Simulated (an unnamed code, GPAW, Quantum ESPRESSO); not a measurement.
# Zr3Ti5H8 (Ti on 62 % of the Zr sites, one arrangement): spectral function in the small cell's zone, part 3 of 3

Wanted: the spectral function A(k,E) of Zr3Ti5H8 (Ti on 62 % of the Zr sites, one arrangement) along the parent's path.

unnamed code, Quantum ESPRESSO 7.5 and GPAW 26.7.0; DFT, PBEsol, plane-wave PAW, default files, scalar-relativistic (the session's first sound run).

So far. Step 3 (Unfolding onto the small cell): The largest force component on a free atom is 0.008 eV/Å, so the atoms are at rest for these settings too. At the Fermi level the DOS is 8.95 states/eV a cell, and on the broadened curves Ti 3d holds 64 % of the total there. Step 4 (The same cell in Quantum ESPRESSO): The run ends at a pressure of -1.48 GPa, with forces up to 0.014 eV/Å.

The structure was built from a prototype and need not be the compound's stable phase.

### Step 7. The same cell in GPAW

This step: DFT, PBEsol, PAW datasets of GPAW, plane waves, scalar-relativistic (GPAW 26.7.0).

GPAW, with its own PAW datasets and plane waves, is a further check on the main run's cell.

run.py reads:

```python
import json
import numpy as np
from ase import Atoms
from ase.parallel import paropen
from gpaw import GPAW, PW, FermiDirac, Mixer, MixerDif, setup_paths

setup_paths.insert(0, '.')
atoms = Atoms(['Ti', 'Ti', 'Ti', 'Zr', 'Ti', 'Ti', 'Zr', 'Zr', 'H', 'H', 'H', 'H', 'H', 'H', 'H', 'H'],
              cell=[[6.11646, 0.0, 0.0], [0.0, 6.11646, 0.0], [-3.05823, -3.05823, 4.710588]],
              scaled_positions=[[0.5, 0.25, 0.5], [0.5, 0.75, 0.5], [0.0, 0.25, 0.5], [0.0, 0.75, 0.5], [0.0, 0.25, 0.0], [0.0, 0.75, 0.0], [0.5, 0.25, 0.0], [0.5, 0.75, 0.0], [0.125069, 0.125143, 0.250286], [0.133172, 0.619602, 0.239203], [0.637122, 0.137168, 0.274336], [0.616685, 0.631426, 0.262852], [0.362878, 0.362832, 0.725664], [0.383315, 0.868574, 0.737148], [0.874931, 0.374857, 0.749714], [0.866828, 0.880398, 0.760797]],
              pbc=(True, True, True))
params = dict(mode=PW(500),
              xc='PBEsol',
              kpts={'size': (6, 6, 6), 'gamma': True},
              occupations=FermiDirac(0.05),
              nbands=-18,
              maxiter=200,
              txt='gs.txt')
atoms.calc = calc = GPAW(**params)
atoms.get_potential_energy()
ef = calc.get_fermi_level()
nk, ns = len(calc.get_ibz_k_points()), calc.get_number_of_spins()
out = dict(free=atoms.get_potential_energy(force_consistent=True), ef=ef, nel=calc.get_number_of_electrons(), cell=atoms.cell[:], frac=atoms.get_scaled_positions(wrap=False),
           eig=[[calc.get_eigenvalues(k, s) for k in range(nk)] for s in range(ns)], forces=atoms.get_forces(apply_constraint=False))
out['site_potential'] = calc.get_atomic_electrostatic_potentials()
dos = calc.dos(shift_fermi_level=False)
e = ef + np.arange(-30, 12, 0.05)
out['e'], out['dos'] = e - ef, dos.raw_dos(e, width=0.1)
kpts = [[0.0, 0.0, 0.0], [0.0, 0.125, -0.0625], [0.0, 0.25, -0.125], [0.0, 0.375, -0.1875], ..., [-0.125, 0.0, -0.4375]]  # list cut here
bands = calc.fixed_density(kpts=kpts, symmetry='off', txt='bands.txt', convergence={'bands': -4})
out['band_e'] = [[bands.get_eigenvalues(k, s) for k in range(len(kpts))] for s in range(ns)]
bands.write('bands.gpw', mode='all')
with paropen('out.json', 'w') as f:
    json.dump(out, f, default=lambda a: a.tolist())
```

Started as:

```bash
> gpaw-setup -f PBEsol Ti > setup.log
> gpaw-setup -f PBEsol Zr > setup.log
> gpaw-setup -f PBEsol H > setup.log
> OMP_NUM_THREADS=1 mpirun -n 4 gpaw python run.py > run.log
```

Numbers from this step:

```yaml
free_energy: -93.2643 eV
fermi_energy: 8.077 eV
dos_at_the_fermi_level: 8.539 states/eV/cell
```

A(k,E), total over k along the path and E. Zero: Fermi level.

Ten even steps from '_' (0.01 eV⁻¹) to '@' (3.81 eV⁻¹), each cell a mean:
```
::--++++====++**--::__::++::------..::--==++::________..::::
::....==%%%%##::::______::++==::::--==##**++--______..==++**
::::==--....____..______::**##==::==%%::::--++++====++==..__
##%%**==..____::..__________::%%##++::......::**@@%%##::____
==--------====::____________--::====--##%%%%%%%%%%@@--::==++
______..**%%##..__________::..______........==--....++..====
______..::..::**--______----________..::--==..______::##::__
____..--______::========++**--______--****==::______..++**==
__..++==========--::__--==..++--__::--______::::__..--__::++
++**::__________--****++..____==++++__________..==--________
--..________________::__________--..________________________
==..________________..__________==..________________________
__--..____________......______--__::____________..::________
____::::__________......____--..______________::::..::::____
______..::::::__....__....::..______::______....______::----
______....____--==______==..________________::________....::
__________..::--..------::..________::____::..__________::::
________..----..__________..__________..::::__________::____
______..::________________::__________****--..______::______
______::____________________::______..______::------________
____::______________________....____..______________________
..--..________________________::..::..______________________
```
Columns: k along the path (Å⁻¹) from 0 to 6.23 (not evenly spaced); rows upwards: E (eV) from -8.7 to 2.11.

Peaks of A(k,E) at the labelled points: for each region the eleven nearest the zero at most, each over 6 % of that point's highest, and the highest may be left out; weight and spread sum the levels within three half widths or 0.3 eV, so near peaks share levels. Peaks of the spectral function, the first 40 of 52 rows:

```
point  weight on  E (eV)  A (1/eV)  weight near the peak  rms spread of levels (eV)
    Γ      total   -3.58     3.917                 0.981                       0.02
    Γ      total   -2.94     2.731                 1.284                      0.113
    Γ      total   -2.72     3.182                 1.964                      0.194
    Γ      total   -2.46     3.043                 1.397                      0.131
    Γ      total    0.02     4.083                 1.002                      0.029
    Γ      total    0.58     5.796                 1.926                      0.057
    Γ      total     1.7     3.749                 0.918                          0
    X      total    -6.6     3.885                 0.976                      0.002
    X      total   -5.86      1.67                 0.406                          0
    X      total   -4.94     2.398                 0.598                      0.002
    X      total    -2.1     3.923                 1.003                      0.017
    X      total   -0.64     4.756                 2.062                       0.09
    X      total   -0.48     5.041                  2.09                      0.098
    X      total   -0.18     3.971                 1.036                      0.071
    X      total    1.22     2.423                 1.455                       0.13
    X      total     1.5     6.603                  2.17                      0.124
    X      total    1.82      3.31                  1.43                      0.141
    M      total   -7.58     0.615                 0.152                          0
    M      total   -6.04     3.307                 0.836                          0
    M      total   -4.64     1.555                 0.463                      0.095
    M      total    -4.4     0.582                 0.463                      0.095
    M      total   -3.78     2.206                 0.544                      0.022
    M      total   -2.94     2.175                 0.976                      0.099
    M      total   -2.64     4.977                 1.624                       0.06
    M      total   -1.58     3.857                 0.969                          0
    Z      total   -7.02     5.643                 1.949                       0.05
    Z      total   -6.98     5.615                 1.949                       0.05
    Z      total   -1.48     5.174                 1.946                      0.062
    Z      total    -1.4     5.106                 1.946                      0.061
    Z      total   -0.62     0.456                  0.09                      0.096
    Z      total    0.04     7.462                 1.948                      0.022
    Z      total    1.26     5.054                 1.673                      0.097
    Z      total    1.52      1.97                 2.015                       0.21
    Z      total     1.7      3.71                 1.221                       0.09
    R      total   -6.04     0.488                 0.118                          0
    R      total   -4.64     1.069                 0.599                      0.115
    R      total    -4.4     1.622                 0.599                      0.115
    R      total   -3.78     1.619                 0.395                      0.011
    R      total   -2.54     3.864                 0.985                      0.024
    R      total   -0.16     4.354                 0.993                      0.014
```

DOS against E, zero at the Fermi level; read off at these points:

E (eV), DOS (states/eV/cell) and a bar:
```
   -10.05        0.0 
    -9.75        0.0 
    -9.45        0.0 
    -9.15        0.0 
    -8.85        0.1 
    -8.45        0.5 #
    -8.15        1.1 ##
    -7.85        2.0 ####
    -7.55        1.5 ###
    -7.25        5.2 ###########
    -6.95        5.0 ###########
    -6.65        4.2 #########
    -6.35        2.7 ######
    -6.05        4.1 #########
    -5.65        4.0 ########
    -5.35        5.0 ##########
    -5.05        7.7 ################
    -4.75        4.7 ##########
    -4.45        1.9 ####
    -4.15        0.6 #
    -3.85        0.3 #
    -3.55        0.0 
    -3.25        0.0 
    -2.95        0.1 
    -2.55        1.8 ####
    -2.25        6.7 ##############
    -1.95       11.3 ########################
    -1.65       10.4 ######################
    -1.35       11.1 #######################
    -1.05       10.4 ######################
    -0.75        8.0 #################
    -0.45        9.2 ###################
    -0.35       10.8 #######################
    -0.15       10.1 #####################
    -0.05        9.3 ####################
     0.25       10.8 #######################
     0.35       13.1 ###########################
     0.55       12.5 ##########################
     0.85       12.0 #########################
     1.15       12.1 #########################
     1.25       14.3 ##############################
     1.45       13.4 ############################
```

Levels are drawn here with a half width of 0.08 eV, so heights of A(k,E) don't compare between steps with other widths.

### Step 8. The programs side by side

Same cell, functional and SCF mesh; potentials, basis and cutoffs are each program's own. Levels count from each run's own zero.

```csv
quantity,unnamed code,QE,GPAW
level at Γ (eV),0.02,0.02,0.02
level at Γ (eV),0.57,0.57,0.57
level at Γ (eV),0.64,0.64,0.64
level at Γ (eV),1.70,1.70,1.70
level at X (eV),-0.64,-0.64,-0.64
level at X (eV),-0.48,-0.48,-0.48
level at X (eV),-0.18,-0.18,-0.18
level at X (eV),1.50,1.50,1.49
level at M (eV),-3.77,-3.77,-3.77
level at M (eV),-2.76,-2.76,-2.75
level at M (eV),-2.64,-2.64,-2.64
level at M (eV),-1.59,-1.59,-1.59
```

### Step 9. GPAW with atomic orbitals

This step: DFT, PBEsol, PAW datasets of GPAW, numerical atomic orbitals (LCAO), scalar-relativistic (GPAW 26.7.0).

An atomic-orbital basis pays off in large cells; this run shows what it costs in accuracy.

run.py: that of step 7 with these lines changed.

```diff
@@ -11,3 +11,3 @@
               pbc=(True, True, True))
-params = dict(mode=PW(500),
+params = dict(mode='lcao',
               xc='PBEsol',
@@ -17,3 +17,5 @@
               maxiter=200,
-              txt='gs.txt')
+              txt='gs.txt',
+              basis='dzp',
+              h=0.2)
 atoms.calc = calc = GPAW(**params)
@@ -29,3 +31,3 @@
 kpts = [[0.0, 0.0, 0.0], [0.0, 0.125, -0.0625], [0.0, 0.25, -0.125], [0.0, 0.375, -0.1875], ..., [-0.125, 0.0, -0.4375]]  # list cut here
-bands = calc.fixed_density(kpts=kpts, symmetry='off', txt='bands.txt', convergence={'bands': -4})
+bands = calc.fixed_density(kpts=kpts, symmetry='off', txt='bands.txt')
 out['band_e'] = [[bands.get_eigenvalues(k, s) for k in range(len(kpts))] for s in range(ns)]
```

The run was cut off at its time limit.

### Step 10. Outcome

```json
{
 "least gap of the main run, on its meshes and path": "under 0.05 eV or none",
 "weight of the stored levels near the edges (6 eV each way at most) held by levels of under half a state": "29 %, in 15.2 levels a point",
 "strongest listed peak within 13 eV of the zero, at 1486.7 eV": "1.9 eV binding, mostly Zr 4d",
 "strongest listed peak within 13 eV of the zero, at 21.2 eV": "1.3 eV binding, mostly Zr 4d",
 "Ti 3d centre of the filled part": "-1.94 eV (2.9 states an atom)"
}
```

What this shows: In Zr3Ti5H8 (Ti on 62 % of the Zr sites, one arrangement), 42 % of the unfolded weight of the stored levels near the edges (6 eV each way at most) lies in levels of weight 0.8 or more, which follow one band of the small cell, and 29 % in levels under 0.5; close or degenerate levels can share a band's weight without a visible splitting, and the cell has no clear gap on its mesh. At 21.2 eV the valence spectrum has its highest listed peaks within 10.8 eV at 0.3 eV (Zr 4d), 1.3 eV (Zr 4d), 5.0 eV (H 1s), 5.8 eV (H 1s) and 6.8 eV (H 1s). At 1486.7 eV the valence spectrum has its highest listed peaks within 13 eV at 0.4 eV (Zr 4d), 1.9 eV (Zr 4d) and 7.0 eV (mixed, Zr 4d leading), and the deeper Zr 4p line at 26.5 eV is higher still (without the spin–orbit splitting that a measurement shows). The shell named is the one with most of the intensity, cross sections included, not always the one with most states there. Over the 12 levels in this table, those of QE differ from the unnamed code's by 0.001 eV on average and 0.005 eV at most, matching each to the nearest level within 0.3 eV. Over the 12 levels in this table, those of GPAW differ from the unnamed code's by 0.003 eV on average and 0.008 eV at most, matching each to the nearest level within 0.3 eV. Point labels of the unfolded spectra are those of the small cell's ideal zone; band tables of other cells use their own zones, and a strained cell shifts the points a little. One cell of 16 atoms and one direction of each star were sampled; over many such cells the split levels would merge into broadened bands.

[Logs are printed without paths, hosts, clocks, repeated set-up lines and the standing remarks that a program may print on its own settings, such as how far it seeks lower states.]

[Hosts, paths, dates, database ids (printed as entryN), source tags and the programs' standing remarks are cut or masked in the printed files.]

[Maps of the electrostatic potential energy from the unnamed code leave out the sawtooth potential of an applied field or a dipole correction, so their vacuum need not be flat; work functions include it.]
